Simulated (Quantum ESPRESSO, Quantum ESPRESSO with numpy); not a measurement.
## GaN (2H polytype, cell built by hand): Seebeck coefficient, 600 K against p-type doping, fitted and tested on a withheld row

System: GaN (2H polytype, cell built by hand), 2 Ga and 2 N in the cell, space group P6_3mc. Cell as run: a = 3.181, b = 3.181, c = 5.183 Å, angles 90.0, 90.0, 120.0°, 4 atoms. From the study “GaN (2H polytype, cell built by hand): band edges, effective masses and transport”.

Method: DFT PBEsol, scalar-relativistic, plane waves, GBRV ultrasoft pseudopotentials (Quantum ESPRESSO 7.5). Settings shared by all rows: cutoff 45 Ry. Semilocal functionals usually give gaps that are too small, and light masses that are too light along with them. Spin–orbit coupling is left out, which can shift and split bands of the heavier elements. The cell was built by hand with ideal stacking and relaxed free-standing, without a substrate.

Mean of the diagonal.

The table, with one value held back:

```tsv
p-type doping (cm⁻³)	Seebeck coefficient, 600 K (μV/K)
1.000e17	909.6
1.000e18	?
3.000e18	616.6
1.000e19	513.1
3.000e19	419.0
1.000e20	317.4
3.000e20	228.5
1.000e21	141.6
```

Q: Choose a law, fit it, and give the withheld Seebeck coefficient, 600 K (p-type doping = 1.000e18 cm⁻³).

**Law.** For a non-degenerate semiconductor the Seebeck coefficient moves by (k/e) ln 10 = 198 μV/K for each decade of carriers, a straight line in log10 n. Only rows with |S| over 200 μV/K (a picked bound, near the onset of degeneracy) and past any maximum of |S| are used. In symbols, S = c0 + c1 log10 n, with Seebeck coefficient, 600 K in μV/K.

**Fit.** Least squares on 6 rows: the means are 19.0718 for log10 n and 500.7 for the value; the sums about the means are Sxx = 7.65163 and Sxy = -1502.73. So c1 = Sxy/Sxx = -196.393 and c0 = 500.7 − c1 × 19.0718 = 4246.27.

```tsv
p-type doping (cm⁻³)	log10 n	computed	fit	computed − fit
1.000e17	17	909.6	907.59	2.01
3.000e18	18.477	616.6	617.52	-0.92
1.000e19	19	513.1	514.80	-1.70
3.000e19	19.477	419.0	421.12	-2.12
1.000e20	20	317.4	318.41	-1.01
3.000e20	20.477	228.5	224.73	3.77
```

The slope is -196 μV/K a decade, 99 % of the non-degenerate 198.

**Prediction.** At p-type doping = 1.000e18 cm⁻³, log10 n = 18, so the law predicts 711.20 μV/K. The computed value is 711.2 μV/K, within one unit of its last digit of the prediction. The row lies between fitted rows, so this is an interpolation. The miss is of the size of the rounding of the printed values.

Wall times in the study that this comes from, which may hold more runs than are used here (Quantum ESPRESSO's pw.x, PBEsol, GaN, 4 atoms, cutoff 45 Ry), all on 4 MPI ranks of Intel Xeon at 2.70GHz, shared host:

| run | k-mesh | dense mesh | runs | wall time |
| --- | --- | --- | --- | --- |
| SCF | 6×6×4 | – | 1 | 8.9 s |
| cell relaxation | 9×9×6 | – | 1 | 71 s |
| SCF | 9×9×6 | – | 1 | 20 s |
| states at fixed density | 18×18×8 | 18×18×8 | 1 | 34 s |
| bands at fixed density | – | – | 2 | 15 s each |

Each time is that of one step. Some steps read the files of earlier runs, which need not all be listed here.

[Launcher and loader lines and one remark on files are left out of these logs.]

[Logs are printed without paths, hosts, clocks, repeated set-up lines and the standing remarks that a program may print on its own settings, such as how far it seeks lower states.]

[Hosts, paths, dates, database ids (printed as entryN), source tags and the programs' standing remarks are cut or masked in the printed files.]
